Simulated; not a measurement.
# Doped leads and a thin layer: AgCl/CaS, part 3 of 3

How does the resistance of AgCl/CaS depend on the carrier density? The lead is AgCl rock salt(001) and the layer set into it CaS rock salt(001), on a common net of side 3.967 Å (+0.0 % and -1.8 % against typed lattice constants near PBE's). Layer spacings come from each crystal relaxed along the normal on that net, and the joins take the mean spacing. The first steps treat the bulk crystals alone.

PBE DFT, plane waves, PAW files (the session's first sound run).

So far, channels of the lower lead: step 6 (conductance between doped leads, carrier density 1e21 holes …) 0.278.

### Step 7. Conductance between doped leads, carrier density 5e20 holes a cm³

Level of this step: PBE DFT, plane waves, PAW files; ballistic transmission by layer matching, the first crystal as both leads.

Another carrier density.

input.yaml reads:

```yaml
crystal:
  lattice:
    - [3.967, 0.0, 0.0]
    - [0.0, 3.967, 0.0]
    - [0.0, 0.0, 28.191939243]
  atoms:
    - { symbol: Cl, position: [0.0, 0.0, 0.0] }
    - { symbol: Ag, position: [0.5, 0.5, 0.0] }
    - { symbol: Cl, position: [0.5, 0.5, 0.0994942262] }
    - { symbol: Ag, position: [0.0, 0.0, 0.0994942262] }
    - { symbol: Cl, position: [0.0, 0.0, 0.1989884523] }
    - { symbol: Ag, position: [0.5, 0.5, 0.1989884523] }
    - { symbol: Cl, position: [0.5, 0.5, 0.2984826785] }
    - { symbol: Ag, position: [0.0, 0.0, 0.2984826785] }
    - { symbol: Cl, position: [0.0, 0.0, 0.3979769047] }
    - { symbol: Ag, position: [0.5, 0.5, 0.3979769047] }
    - { symbol: Cl, position: [0.5, 0.5, 0.4974711309] }
    - { symbol: Ag, position: [0.0, 0.0, 0.4974711309] }
    - { symbol: Cl, position: [0.0, 0.0, 0.596965357] }
    - { symbol: Ag, position: [0.5, 0.5, 0.596965357] }
    - { symbol: Cl, position: [0.5, 0.5, 0.6964595832] }
    - { symbol: Ag, position: [0.0, 0.0, 0.6964595832] }
    - { symbol: S, position: [0.0, 0.0, 0.797218244] }
    - { symbol: Ca, position: [0.5, 0.5, 0.797218244] }
    - { symbol: S, position: [0.5, 0.5, 0.8992413393] }
    - { symbol: Ca, position: [0.0, 0.0, 0.8992413393] }
total_charge: 0.22183
kpoints:
  mp_grid: { grid: [12, 12, 3] }
scf:
  occupations: { method: fermi_dirac, width: 0.02585 }
  max_iter: 120
hamiltonian:
  xc: pbe
output:
  eigenvalues: true
  transmission: { leads: [[6, 8]], kmesh: [24, 24] }
  write_potential: true
  write_density: true
  volumetric_format: npy
```

Command:

```bash
$ dft run input.yaml --threads 4 --pin off --max-ram 16384MiB --backend cpu --events-out ev --progress --plain --runs-dir out
```

Numbers of over 12 decimals in the logs are rounded to 6 here.

The program printed:

```text
[...]
Crystal: 20 atoms, lattice volume = 443.659 Å³
Basis set: ecut = 420 eV, 8719 PW (Γ)
Bands: 144, of which v1, the nominal top of the filled ones, is band 120 counted from 1 (119 counted from 0)
Symmetry: 16 space group operations
[...]
k-points: 56 of 432
[...]
SCF iter   1: F=—  HF=-74815.474901 eV  |F-HF|=—  |Δ(HF+E_count)|=         —  Δρ=4.01e-3  dr2=5.47e-1  ethr=1.77e-3  ⟨swp⟩=7.1  Hψ=31014  notcnv=0  defer=335
[...]
SCF iter  12: F=-74815.416350 eV  HF=-74815.416350 eV  |F-HF|=3.88e-8  |Δ(HF+E_count)|=   2.48e-8  Δρ=1.98e-6  dr2=4.33e-8  ethr=4.17e-11  ⟨swp⟩=10.8  Hψ=28871  notcnv=0
SCF 1 converged in 12 iterations: F = -74815.416350 eV  dr2 = 4.33e-8
[...]
transmission: 337 of 3367 steps passed
transmission: 678 of 3367 steps passed
[...]
transmission: 3367 of 3367 steps passed
Second SCF, for the conductance: iteration 1, dr2 1.611e-4 eV
Second SCF, for the conductance: iteration 2, dr2 2.173e-5 eV
Second SCF, for the conductance: iteration 3, dr2 2.850e-6 eV
Second SCF, for the conductance: iteration 4, dr2 6.134e-7 eV
Second SCF, for the conductance: iteration 5, dr2 1.956e-7 eV
Second SCF, for the conductance: iteration 6, dr2 8.534e-8 eV
transmission: 337 of 3367 steps passed
transmission: 678 of 3367 steps passed
[...]
transmission: 3367 of 3367 steps passed
SCF converged after 12 iterations
Free energy (F): -74815.416350 eV
[...]
Internal energy: -74815.403180 eV  (E = F + TS)
E sigma→0 (E₀):  -74815.409765 eV
Entropy (-TS):   -0.013170 eV (-0.659 meV/atom)
Fermi energy:    7.272202 eV
[...]
--- Band table (eV; the first three rows and the last of 56) ---
  k-point 0: bands = [... 116 lower, 6.8233, 6.8233, 7.2277, 7.2277, 8.3595, 8.9937, 9.4014, 9.7906, ... 20 higher]
  k-point 1: bands = [... 116 lower, 6.8233, 6.8233, 7.2277, 7.2277, 8.4097, 8.8329, 9.6217, 9.7915, ... 20 higher]
  k-point 2: bands = [... 116 lower, 6.7640, 6.7770, 7.0156, 7.1551, 8.5716, 9.1238, 9.5278, 9.9398, ... 20 higher]
  k-point 55: bands = [... 116 lower, 6.2672, 6.2672, 6.4323, 6.4323, 9.8351, 9.8351, 10.1419, 10.1419, ... 20 higher]
--- Transmission ---
  basis      : 137 plane waves across, 37 finite elements along
  points     : 91, standing for a mesh of 24 x 24
[...]
filled         : 4.9 meV under the level at which it is neutral
    channels       : 6.944444e-2 a spin
[...]
slowest decay  : 0.0112 /Å at (0.4167, 0.0833)
  junction   : crystal 0 to crystal 0, 9.88 to 35.27 Å
    transmission   : 4.374636e-3 a spin
[...]
resistance     : 3.8884e-2 Ω µm² beyond half of each lead's own
```

Elapsed: 14 min, on 4 threads of Arm Neoverse V2, shared host; peak memory 9.1 GiB.

Numbers from this step:

* free energy: -74815.4163 eV
* Fermi energy: 7.272 eV
* transmission at the Fermi level (a spin, zone mean): 0.004375
* channels of the lower lead: 0.06944
* potential step in the lower lead: 30.7 meV
* ballistic conductance of the lower lead: 8.27e13 S/m²
* junction conductance: 1.96e13 S/m²
* error estimates by source, in the log's order: 0.2, 8.6, 17.6, 348, 12.7 %
* resistance-area product beyond the leads: 0.03888 Ω um²

One spin. Transmission, zone mean against energy, zero at the Fermi level of the second SCF:

```
energy (eV)  transmission, zone mean
     -0.259                    0.329
     -0.233                    0.335
     -0.207                    0.328
     -0.181                    0.321
     -0.155                    0.299
     -0.129                    0.261
     -0.103                    0.224
     -0.078                    0.169
     -0.052                    0.108
     -0.026                   0.0558
      0.000                  0.00437
      0.026                        0
      0.052                        0
      0.078                        0
      0.103                        0
      0.129                        0
      0.155                        0
      0.181                        0
      0.207                        0
      0.233                        0
      0.259                        0
```

One spin. Open channels, zone mean against energy, zero at the Fermi level of the second SCF:

```
energy (eV)  open channels, zone mean
     -0.259                      1.10
     -0.233                      1.14
     -0.207                      1.04
     -0.181                     0.986
     -0.155                     0.917
     -0.129                     0.806
     -0.103                     0.736
     -0.078                     0.653
     -0.052                     0.472
     -0.026                     0.236
      0.000                    0.0694
      0.026                         0
      0.052                         0
      0.078                         0
      0.103                         0
      0.129                         0
      0.155                         0
      0.181                         0
      0.207                         0
      0.233                         0
      0.259                         0
```

Transmission over k1 and k2. At 0.0000 eV from the Fermi level.

Ten even steps from '0' (0.000) to '9' (0.257):
```
000000000007970000000000
000000000000000000000000
000000000000000000000000
000000000000000000000000
000000000000000000000000
000000000000000000000000
000000000000000000000000
000000000000000000000000
000000000000000000000000
000000000000000000000000
070000000000000000000007
090000000000000000000009
070000000000000000000007
000000000000000000000000
000000000000000000000000
000000000000000000000000
000000000000000000000000
000000000000000000000000
000000000000000000000000
000000000000000000000000
000000000000000000000000
000000000000000000000000
000000000007970000000000
000000000000000000000000
```
Columns: k1 (b1) from -0.5 to 0.458; rows upwards: k2 (b2) from -0.5 to 0.458.

Open channels of the lower lead over k1 and k2. At 0.0000 eV from the Fermi level.

Ten even steps from '0' (0.00) to '9' (4.00):
```
000000000005550000000000
000000000000000000000000
000000000000000000000000
000000000000000000000000
000000000000000000000000
000000000000000000000000
000000000000000000000000
000000000000000000000000
000000000000000000000000
000000000000000000000000
550000000000000000000005
950000000000000000000005
550000000000000000000005
000000000000000000000000
000000000000000000000000
000000000000000000000000
000000000000000000000000
000000000000000000000000
000000000000000000000000
000000000000000000000000
000000000000000000000000
000000000000000000000000
000000000005550000000000
000000000005950000000000
```
Columns: k1 (b1) from -0.5 to 0.458; rows upwards: k2 (b2) from -0.5 to 0.458.

G = 2.0e13 S/m² (1/G = 0.0510 Ω µm²), 0.48 times the step before of this kind, a change inside the error estimates. The largest error estimate is 348 %, from the leads' potential steps. In the worse lead the potential repeats within 31 meV, which the program flags as too much for a lead, so the lead is short or a field runs through it.

### Step 8. Conductance between doped leads, carrier density 2e21 holes a cm³

Another carrier density.

Edit input.yaml of step 7 so:

```diff
@@ -26,3 +26,3 @@
     - { symbol: Ca, position: [0.0, 0.0, 0.8992413393] }
-total_charge: 0.22183
+total_charge: 0.88732
 kpoints:
```

The program printed:

```text
[...]
Crystal: 20 atoms, lattice volume = 443.659 Å³
Basis set: ecut = 420 eV, 8719 PW (Γ)
Bands: 144, of which v1, the nominal top of the filled ones, is band 120 counted from 1 (119 counted from 0)
Symmetry: 16 space group operations
[...]
k-points: 56 of 432
[...]
--- Transmission ---
  basis      : 137 plane waves across, 37 finite elements along
  points     : 91, standing for a mesh of 24 x 24
[...]
filled         : 16.0 meV under the level at which it is neutral
    channels       : 6.250000e-1 a spin
[...]
slowest decay  : 0.0227 /Å at (0.2500, 0.1667)
  junction   : crystal 0 to crystal 0, 9.88 to 35.27 Å
    transmission   : 1.566972e-1 a spin
[...]
resistance     : 9.8359e-3 Ω µm² beyond half of each lead's own
[key lines of the parts left out:]
SCF converged after 17 iterations
Free energy (F): -74820.206917 eV
Fermi energy:    7.136892 eV
```

The job ended after 14 min (4 threads; peak memory 9.1 GiB; 54 min of CPU time).

G = 7.4e13 S/m² (1/G = 0.0135 Ω µm²), 3.8 times the step before of this kind, a change inside the error estimates. The largest error estimate is 119 %, from the leads' potential steps. In the worse lead the potential repeats within 36 meV, which the program flags as too much for a lead, so the lead is short or a field runs through it.

### Step 9. The runs side by side

This step: Conductance of a barrier between doped leads against the carrier density.

No new run: the results side by side.

Ladder, by row:

```
level        run  conductance_crystal_0  G (S/m²)  resistance beyond half of each lead's own (Ω µm²)  lead_level  core seconds
 1e21  converged                1.64e14   4.07e13                                            0.01843           0          3241
 5e20  converged                8.27e13   1.96e13                                            0.03888           0          3018
 2e21  converged                2.73e14   7.41e13                                           0.009836           0          3212
```

### Step 10. The same cell, other settings

This step: PBE DFT, plane waves, PAW files; ballistic transmission by layer matching, the first crystal as both leads; changed: output.transmission.leads = [[0, 10], [1, 19]].

This run repeats an earlier one, its twin (the doped run, AgCl 8 / CaS 2), with one setting changed (output.transmission.leads; files written aside). The setting was drawn as a possible misstep, on purpose. Where the input is shown as a difference, that is against the step before, not the twin.

Edit input.yaml of step 8 so:

```diff
@@ -26,3 +26,3 @@
     - { symbol: Ca, position: [0.0, 0.0, 0.8992413393] }
-total_charge: 0.88732
+total_charge: 0.44366
 kpoints:
@@ -36,3 +36,3 @@
   eigenvalues: true
-  transmission: { leads: [[6, 8]], kmesh: [24, 24] }
+  transmission: { leads: [[0, 10], [1, 19]], kmesh: [24, 24] }
   write_potential: true
```

The program printed:

```text
Error: inconsistent input (output.transmission.leads, crystal): the sites of the lead [19, 1] differ in their species, or no multiple of their step up to half the cell repeats the moments and Hubbard potentials there.
List the leads and leave barriers out. Name each by two sites of one ion a step apart, counted from 0. A search, which can't tell a lead from a barrier or a film with its gap, finds:
  [6, 8]  Cl1Ag1, period 2.8049 Å from a height of 7.08 Å
```

It took 0.06 s on 4 threads; peak memory 0.097 GiB.

The program refused the input before any cycle.

The program's message: “Error: inconsistent input (output.transmission.leads, crystal): the sites of the lead [19, 1] differ in their species, or no multiple of their step up to half the cell repeats the moments and Hubbard …”

The change that led to it: output.transmission.leads = [[0, 10], [1, 19]].

### Step 11. What came out

| Property | Result |
| --- | --- |
| conductance, 1e21 holes a cm³ | 4.1e13 S/m² |
| conductance, 5e20 holes a cm³ | 2.0e13 S/m² |
| conductance, 2e21 holes a cm³ | 7.4e13 S/m² |

What this shows: From 5e20 holes a cm³ to 2e21 holes a cm³ the conductance goes from 2.0e13 S/m² to 7.4e13 S/m², as the density to the power ln(3.78) / ln(4) = 0.96. The lead's own ballistic conductance grows with the power 0.86, on the same typed meshes. Against the lead's own ballistic conductance the layer passes 24 % at the lowest density and 27 % at the highest. The program's largest error estimate on these conductances is 29012 %, from the leads' potential steps, in the run that gave 4.1e13 S/m², so that value may be off by a large factor, and what is derived from it shares the doubt. In 3 of these 3 runs a lead's potential steps by more than 25 meV, which the program flags as too much. The densities are means over the cell: the compensating background is uniform, while the carriers settle where the band edge favours them, so the layer is left charged and its barrier shifts with the density. The mesh is typed, not refined.

[Logs are printed without paths, hosts, clocks, repeated set-up lines and the standing remarks that a program may print on its own settings, such as how far it seeks lower states.]

[Hosts, paths, dates, database ids (printed as entryN), source tags and the programs' standing remarks are cut or masked in the printed files.]
